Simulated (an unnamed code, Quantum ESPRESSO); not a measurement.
# blue phosphorene, 3×3 cell, one P vacancy: simulated STM images, part 3 of 5

Wanted: constant-height and constant-current maps of blue phosphorene, 3×3 cell, one P vacancy.

Quantum ESPRESSO 7.5; plane-wave DFT, PBE, GBRV ultrasoft pseudopotentials; geometry and cross-check by the unnamed code with PAW datasets.

So far. Step 2 (Relaxation with the unnamed code): The relaxation lowers the energy by 8 meV an atom. Step 4 (Electrostatic potential): A straight line through the vacuum has a slope of 5 meV/Å; the tail of the density may enter that fit.

## (5) Denser mesh at fixed density

An energy window needs more k-points and empty bands than the ground state, and tightly converged tails in the vacuum.

Contents of nscf.in:

```
&control
  prefix = 'nscf'
  outdir = './out'
  pseudo_dir = './pseudo'
  calculation = 'nscf'
/
&system
  ibrav = 0
  nat = 17
  ntyp = 1
  ecutwfc = 40
  ecutrho = 200
  occupations = 'smearing'
  smearing = 'gaussian'
  degauss = 0.01
  nbnd = 58
  nspin = 2
  starting_magnetization(1) = 0.17
/
&electrons
  conv_thr = 1e-09
  mixing_beta = 0.4
  electron_maxstep = 120
  mixing_mode = 'local-TF'
  diago_full_acc = .true.
/
ATOMIC_SPECIES
  P   30.9738  p_pbe_v1.5.uspp.F.UPF
CELL_PARAMETERS angstrom
  9.84000000000000 0.00000000000000 0.00000000000000
  -4.92000000000000 8.52168997320000 0.00000000000000
  0.00000000000000 0.00000000000000 16.24000000000000
ATOMIC_POSITIONS crystal
  P   0.225824115840 0.107509350164 0.459052337703
  P   0.225824081695 0.451648064744 0.459052323859
  P   0.226444737967 0.779889025008 0.464145585093
  P   0.553444265680 0.106888520037 0.464145616156
  P   0.554318663047 0.443825992227 0.461363715364
  P   0.553444289852 0.779889052224 0.464145613751
  P   0.881685135099 0.107509258995 0.459052341581
  P   0.889507328533 0.443825964584 0.461363736065
  P   0.889507341749 0.779014715760 0.461363737199
  P   0.111483242063 0.548456328234 0.537886461004
  P   0.111483256734 0.896360246452 0.537886465437
  P   0.436973181071 0.221850193069 0.537886483098
  P   0.436973169212 0.548456329110 0.537886470422
  P   0.444444384350 0.888888839578 0.543272421206
  P   0.784876960172 0.221850138551 0.537886503381
  P   0.777777789231 0.555555567440 0.537546352010
  P   0.784876946606 0.896360191622 0.537886496772
K_POINTS automatic
  5 5 1 0 0 0
```

Launch:

```sh
cp -r out/scf.save out/nscf.save
cp out/scf.xml out/nscf.xml
OMP_NUM_THREADS=1 mpirun -n 4 pw.x -nk 1 -in nscf.in > nscf.out
```

The log of the run:

```text
[banner, memory and clock lines left out]
Program PWSCF v.7.5 starts
[citation notice left out]

[...]
Message from routine setup:
[...]
bravais-lattice index     =            0
     lattice parameter (alat)  =      18.5949  a.u.
     unit-cell volume          =    9189.7449 (a.u.)^3
     number of atoms/cell      =           17
     number of atomic types    =            1
     number of electrons       =        85.00
     number of Kohn-Sham states=           58
     kinetic-energy cutoff     =      40.0000  Ry
     charge density cutoff     =     200.0000  Ry
     Exchange-correlation=  SLA  PW   PBX  PBC
                           (   1   4   3   4   0   0   0)

[...]
PseudoPot. # 1 for P  read from file:
     ./pseudo/p_pbe_v1.5.uspp.F.UPF
     Pseudo is Ultrasoft + core correction, Zval =  5.0
     Generated by new atomic code, or converted to UPF format
     Using radial grid of  903 points,  6 beta functions with:
                l(1) =   0
                l(2) =   0
                l(3) =   1
                l(4) =   1
                l(5) =   2
                l(6) =   2
     Q(r) pseudized with  8 coefficients,  rinner =    1.300   1.300   1.300
                                                       1.300   1.300

     atomic species   valence    mass     pseudopotential
     P                 5.00    30.97380     P ( 1.00)

     Starting magnetic structure
     atomic species   magnetization
     P               0.170

      6 Sym. Ops. (no inversion) found ( 4 have fractional translation)

[...]
number of k points=     5  Gaussian smearing, width (Ry)=  0.0100
[...]
Dense  grid:   438871 G-vectors     FFT dimensions: (  90,  90, 144)

     Smooth grid:   314151 G-vectors     FFT dimensions: (  75,  75, 125)

     Generating pointlists ...
     new r_m :   0.0926 (alat units)  1.7227 (a.u.) for type    1

     The potential is recalculated from file :
     ./out/nscf.save/charge-density

     negative rho (up, down):  6.433E-04 6.429E-04
     Starting wfcs are   68 randomized atomic wfcs

     Band Structure Calculation
     Davidson diagonalization with overlap
     c_bands:  3 eigenvalues not converged
     c_bands:  2 eigenvalues not converged
     c_bands:  3 eigenvalues not converged
     c_bands:  1 eigenvalues not converged
     c_bands:  4 eigenvalues not converged
     c_bands:  3 eigenvalues not converged
     c_bands:  1 eigenvalues not converged
     c_bands:  3 eigenvalues not converged
     c_bands:  3 eigenvalues not converged
     c_bands:  5 eigenvalues not converged

     ethr =  1.18E-12,  avg # of iterations =120.0

     End of band structure calculation

 ------ SPIN UP ------------

          k = 0.0000 0.0000 0.0000 ( 39331 PWs)   bands (ev):

   -17.0889 -15.5703 -15.5354 -15.5354 -15.4283 -15.4283 -14.3135 -12.8001
   -12.6178 -12.6178 -11.3512 -10.2541 -10.2401 -10.2401  -9.7614  -9.7614
    -9.5254  -8.1623  -8.1623  -7.2771  -7.1541  -7.1541  -6.9229  -6.9229
    -6.6446  -5.2087  -5.0954  -5.0593  -5.0593  -4.9873  -4.8651  -4.8346
    -4.8346  -4.0595  -4.0595  -3.9401  -3.4999  -3.4500  -3.4364  -3.4364
    -3.3897  -3.3896  -1.7851  -1.7851  -1.1663  -1.1663  -0.9796  -0.7659
    -0.7659  -0.5148  -0.5148  -0.4442   0.5722   0.8818   0.8818   1.1248
     1.2615   1.2615

          k = 0.0000 0.2309 0.0000 ( 39255 PWs)   bands (ev):

   -17.0251 -16.0281 -15.7473 -15.5695 -15.0947 -14.9205 -14.2234 -13.3669
   -12.7407 -12.0965 -11.4029 -10.9260 -10.5296  -9.9823  -9.5446  -9.5038
    -9.4140  -7.9963  -7.9762  -7.2355  -7.0769  -7.0749  -6.7924  -6.7524
    -6.4952  -5.5192  -5.4523  -5.4066  -5.2472  -5.2347  -4.9175  -4.7719
    -4.4973  -4.4913  -4.0701  -3.9410  -3.7822  -3.5820  -3.4698  -3.4504
    -3.2836  -3.2322  -2.1106  -1.8109  -1.0124  -0.7926  -0.7000  -0.5661
    -0.4658  -0.4493  -0.2576  -0.1753   0.6607   0.8573   0.9783   1.0317
     1.3037   1.4243

[...]
the Fermi energy is    -2.5788 ev
     (compare with:    -2.5292 eV, computed in scf)

[...]
```

This step gave:

| Property | Result |
| --- | --- |
| Fermi energy | -2.579 eV |

By routine:

```tsv
routine	calls
PWSCF	1
electrons	1
c_bands	1
cegterg	60
h_psi	1270
vloc_psi	1270
fftw	115888
h_psi:calbec	1270
calbec	1270
add_vuspsi	1270
s_psi	1270
cdiaghg	1210
g_psi	1200
init_run	1
```

## (6) Image for the window -1 to 0 eV

plot_num = 10 sums |ψ|² between emin and emax. In the Tersoff-Hamann picture the current is taken as proportional to this sum, best at low bias; filled states show at negative sample bias.

Contents of ildos0.in:

```
&inputpp
  prefix = 'nscf'
  outdir = './out'
  filplot = 'ildos0.dat'
  plot_num = 10
  emin = -3.5788
  emax = -2.5788
/
```

Launch:

```sh
OMP_NUM_THREADS=1 mpirun -n 4 pp.x -in ildos0.in > ildos0.out
```

The log of the run:

```text
[banner, memory and clock lines left out]
Program POST-PROC v.7.5 starts

          URL

     ./out/nscf.save/

     IMPORTANT: XC functional enforced from input :
     Exchange-correlation= PBE
                           (   1   4   3   4   0   0   0)
     Any further DFT definition will be discarded
     Please, verify this is what you really want

     negative rho (up, down):  6.433E-04 6.429E-04

     Calling punch_plot, plot_num =  10
     Writing data to file  ildos0.dat
     Message from routine chdens:
     namelist plot not found or invalid, exiting
```

Numbers from this step:

- corrugation, -1 to 0 eV, current set at 3.5 Å: 2.158 Å
- decay constant κ of the states from -1 to 0 eV (the density falls as exp(−2κz)): 1.278 Å⁻¹

Window -1 to 0 eV. Planar mean of the window's density against height over the top atom:

```tsv
height over the top atom (Å)	planar mean of the window's density (e/Å³)
1.50	0.00775
1.70	0.00489
1.90	0.00305
2.10	0.00189
2.30	0.00116
2.50	7.1e-4
2.70	4.3e-4
2.90	2.6e-4
3.10	1.6e-4
3.30	9.4e-5
3.50	5.6e-5
3.70	3.4e-5
3.90	2.0e-5
4.10	1.2e-5
4.30	7.0e-6
4.50	4.1e-6
4.70	2.4e-6
4.90	1.5e-6
```

Density over a1 and a2. Window -1 to 0 eV about the Fermi level; constant height, 2.5 Å over the top atom.

Ten even steps from '0' (0.02 × 1e-3 e/Å³) to '9' (1.46 × 1e-3 e/Å³), each cell a mean:
```
335677654444677765444456765433
457887654456899865444678876543
578887544467999754445788875444
677765434467887543345677654444
555543334456665433345555443344
444433334444444333344444444444
334444444444444444433444555444
344566554444556654434456776544
456787654445778765444678987544
568887544456888754446799986544
678875433457887644456799865444
566543223356665433456776544344
444321112334444433445555443344
322110011223344444444444444443
210000001123455555433445565433
100000001134677765434467776432
000000001246888754444678875421
000000012357887644345788764210
000000112456775433345677543210
000011223455554333345555432110
111122334444444444444444333211
222344544444455555444444544322
```
Columns: a1 from 0 to 0.978; rows upwards: a2 from 0 to 0.978.

Density over a1 and a2. Window -1 to 0 eV about the Fermi level; constant height, 3.5 Å over the top atom.

Values in units of 1e-5 e/Å³, 12 rows by 16 columns, each cell a mean:
```
5.1 6.2 6.9 6.6 6.0 6.1 7.1 7.9 7.6 6.5 6.0 6.4 7.0 6.7 5.5 4.7
6.6 7.6 7.3 6.3 5.9 6.8 8.1 8.2 7.1 6.0 6.1 7.1 7.6 6.9 5.9 5.8
6.5 6.5 5.9 5.5 5.8 6.6 7.0 6.6 5.8 5.5 6.0 6.5 6.5 6.1 5.8 6.1
5.8 5.8 5.9 6.0 5.9 6.0 6.0 6.1 6.0 5.8 5.8 6.0 6.3 6.5 6.4 6.0
6.2 6.9 7.3 6.7 5.9 5.9 6.6 7.3 7.0 6.2 6.0 6.9 7.9 7.9 7.0 6.1
6.8 7.5 6.9 5.7 5.2 5.9 7.1 7.5 6.7 6.1 6.6 7.8 8.5 7.7 6.5 6.1
5.9 5.4 4.3 3.5 3.7 4.9 5.9 6.1 5.8 5.9 6.6 7.1 7.0 6.3 5.8 5.9
3.8 2.6 1.9 1.8 2.4 3.7 4.9 5.8 6.2 6.1 6.0 6.0 6.2 6.2 5.8 5.0
1.9 1.0 0.7 1.1 2.1 3.9 5.9 7.2 7.0 6.2 5.8 6.4 7.2 7.0 5.5 3.5
1.0 0.6 0.7 1.5 3.0 5.2 7.1 7.5 6.5 5.7 6.0 7.1 7.5 6.3 4.2 2.2
1.3 1.3 1.9 3.0 4.4 5.9 6.6 6.3 5.7 5.5 6.1 6.5 6.2 4.9 3.3 2.0
2.8 3.3 4.3 5.1 5.5 5.8 6.0 6.2 6.3 6.1 5.9 5.8 5.7 5.1 4.1 3.1
```
Columns: a1 from 0 to 0.978; rows upwards: a2 from 0 to 0.978.

Tip height over the top atom over a1 and a2. Window -1 to 0 eV about the Fermi level; constant current, set by the mean density at 3.5 Å.

Ten even steps from '0' (1.63 Å) to '9' (3.66 Å), each cell a mean:
```
889999999999999999999999999988
999999999999999999999999999999
999999999999999999999999999999
999999999999999999999999999999
999999999999999999999999999999
999999999999999999999999999999
999999999999999999999999999999
999999999999999999999999999999
999999999999999999999999999999
999999999999999999999999999999
999999988999999999999999999999
999988888899999999999999999999
998887778888999999999999999999
887766677788999999999999999998
876554567788999999999999999988
764322457788999999999999999988
641002467889999999999999999887
430013578899999999999999998876
533345778899999999999999998776
655667888999999999999999988776
777788889999999999999999988877
888889999999999999999999998888
```
Columns: a1 from 0 to 0.978; rows upwards: a2 from 0 to 0.978.

Density of the states in the window in the ca plane at fractional y = 0.107, with atoms of P within 0.2 Å of it.

Ten steps, logarithmic in the rise over the least value, from '0' (0.00 Å⁻³) to '9' (0.16 Å⁻³), each cell a mean:
```
00000000000000124677887642110000000000000000
00000000000001235798789753211000000000000000
00000000000001246898978753221100000000000000
00000000000001246899767643332100000000000000
00000000000001235788876434443210000000000000
00000000000001134566665446653210000000000000
00000000000000123444455456653210000000000000
00000000000000123454345445543210000000000000
00000000000000134677556534432110000000000000
00000000000001235798767642222100000000000000
00000000000001246899978741121100000000000000
00000000000001235798667642222100000000000000
00000000000000134677556544432110000000000000
00000000000000123454445456543210000000000000
00000000000000123454555456653210000000000000
00000000000001134567665446653210000000000000
00000000000001235789876434443110000000000000
00000000000001246899867643322100000000000000
00000000000001246898978753221100000000000000
00000000000001235788788753211000000000000000
00000000000000124567787642110000000000000000
00000000000000112345566532100000000000000000
00000000000000012223455431100000000000000000
00000000000000112345666532100000000000000000
```
Columns run along c (16.2 Å), rows up along a (9.8 Å). Atoms in or near the plane, at fractional coordinates: P at (0.46, 0.23), P at (0.46, 0.55), P at (0.46, 0.88).

Shared out to the nearest atoms, the density of the states in the window has 100 % on P; its largest share on one atom is 8 % (P2), and it takes 14 of the 17 atoms to pass 80 %.

## (7) States from 0 to 1 eV

Contents of ildos1.in:

```
&inputpp
  prefix = 'nscf'
  outdir = './out'
  filplot = 'ildos1.dat'
  plot_num = 10
  emin = -2.5788
  emax = -1.5788
/
```

Launch:

```sh
OMP_NUM_THREADS=1 mpirun -n 4 pp.x -in ildos1.in > ildos1.out
```

Read from the output:

| Item | Value |
| --- | --- |
| decay constant κ of the states from 0 to 1 eV (the density falls as exp(−2κz)) | 1.274 Å⁻¹ |

Window 0 to 1 eV. Planar mean of the window's density against height over the top atom:

```tsv
height over the top atom (Å)	planar mean of the window's density (e/Å³)
1.50	5.9e-4
1.70	3.7e-4
1.90	2.3e-4
2.10	1.4e-4
2.30	8.4e-5
2.50	5.1e-5
2.70	3.1e-5
2.90	1.9e-5
3.10	1.1e-5
3.30	6.8e-6
3.50	4.1e-6
3.70	2.4e-6
3.90	1.5e-6
4.10	8.6e-7
4.30	5.1e-7
4.50	3.1e-7
4.70	1.9e-7
4.90	1.2e-7
```

Density over a1 and a2. Window 0 to 1 eV about the Fermi level; constant height, 2.5 Å over the top atom.

Ten even steps from '_' (0.01 × 1e-4 e/Å³) to '@' (1.46 × 1e-4 e/Å³), each cell a mean:
```
==++**##%%%%##++==--::......____......::--==**##%%%%##**==--
++##@@@@@@%%++==::....................::--++##@@@@@@##**====
**%%@@@@##++--::....____......__......::==++##@@@@%%**======
++**##**==--::....______....______....::--++**##**++------==
======--::......__............____....::----====--::::..::--
::::......................................::::::....__....::
........::::::::::::::::::::::::::..........______________..
....::--========--------========--::....____________________
::--++**####**++++==++++**####**==--....__________________..
==**%%@@@@%%##**++++**##@@@@%%##==--..__________________..::
++##@@@@%%##++====++##%%@@@@##**--::____________________::--
**##%%##**==----==++**##%%##++==::..__________________..::==
++++++==--::::::--==++++++++==--::....__________....::::--==
==--::::........::::--========----::..______....::----======
::::..__________..::--==++****++==--........::--++****++==--
....____________..::==++##%%%%##==--......::==**%%%%##**==::
________________::--++##@@@@%%**--::....::==**%%@@@@##++--..
______________..::==##%%@@%%**==::......--++%%@@@@%%++--....
____________..::--++######**==::......::==++######++--::..__
________....::--==++**++==--::........::--++****++==--::....
......::----====++++==--::::..____....::--==++++++==----::::
::::--==++******++==--::....______....::--==++******++==----
```
Columns: a1 from 0 to 0.978; rows upwards: a2 from 0 to 0.978.

## (8) Image for the window -0.4 to 0.4 eV

Contents of ildos2.in:

```
&inputpp
  prefix = 'nscf'
  outdir = './out'
  filplot = 'ildos2.dat'
  plot_num = 10
  emin = -2.9788
  emax = -2.1788
/
```

Launch:

```sh
OMP_NUM_THREADS=1 mpirun -n 4 pp.x -in ildos2.in > ildos2.out
```

This step gave:

- corrugation, -0.4 to 0.4 eV, current set at 3.5 Å: 2.124 Å
- decay constant κ of the states from -0.4 to 0.4 eV (the density falls as exp(−2κz)): 1.264 Å⁻¹

Window -0.4 to 0.4 eV. The planar mean of the window's density by height over the top atom:

```tsv
height over the top atom (Å)	planar mean of the window's density (e/Å³)
1.50	5.7e-4
1.70	3.6e-4
1.90	2.3e-4
2.10	1.4e-4
2.30	8.6e-5
2.50	5.3e-5
2.70	3.2e-5
2.90	2.0e-5
3.10	1.2e-5
3.30	7.1e-6
3.50	4.3e-6
3.70	2.6e-6
3.90	1.5e-6
4.10	9.2e-7
4.30	5.5e-7
4.50	3.3e-7
4.70	1.9e-7
4.90	1.2e-7
```

Tip height over the top atom over a1 and a2. Window -0.4 to 0.4 eV about the Fermi level; constant current, set by the mean density at 3.5 Å.

Ten even steps from '0' (1.65 Å) to '9' (3.73 Å), each cell a mean:
```
999999999988888888889999999999
999999999888888888889999999999
999999988888888888889999999999
999988887788888877888999999999
888887777888888777778888888888
777777788888888877777777777777
667778888898888887766666666666
677889999999999888765444444445
788999999999999988765444444456
899999999999999988765444444577
999999999999999988765444456788
999999999999999988765444567899
999998889999999988765455778999
998888888999999988765567889999
988766778899999988766678999999
876434678899999988767789999999
762003678999999987778899999998
650036789999999887778999999987
665567889999999877789999999987
777788999999998877889999999988
888899999999988778889999999988
999999999999888888889999999999
```
Columns: a1 from 0 to 0.978; rows upwards: a2 from 0 to 0.978.

(Part 3 of 5 ends here.)

[Logs are printed without paths, hosts, clocks, repeated set-up lines and the standing remarks that a program may print on its own settings, such as how far it seeks lower states.]

[Hosts, paths, dates, database ids (printed as entryN), source tags and the programs' standing remarks are cut or masked in the printed files.]

[Maps of the electrostatic potential energy from the unnamed code leave out the sawtooth potential of an applied field or a dipole correction, so their vacuum need not be flat; planar profiles and work functions include it.]
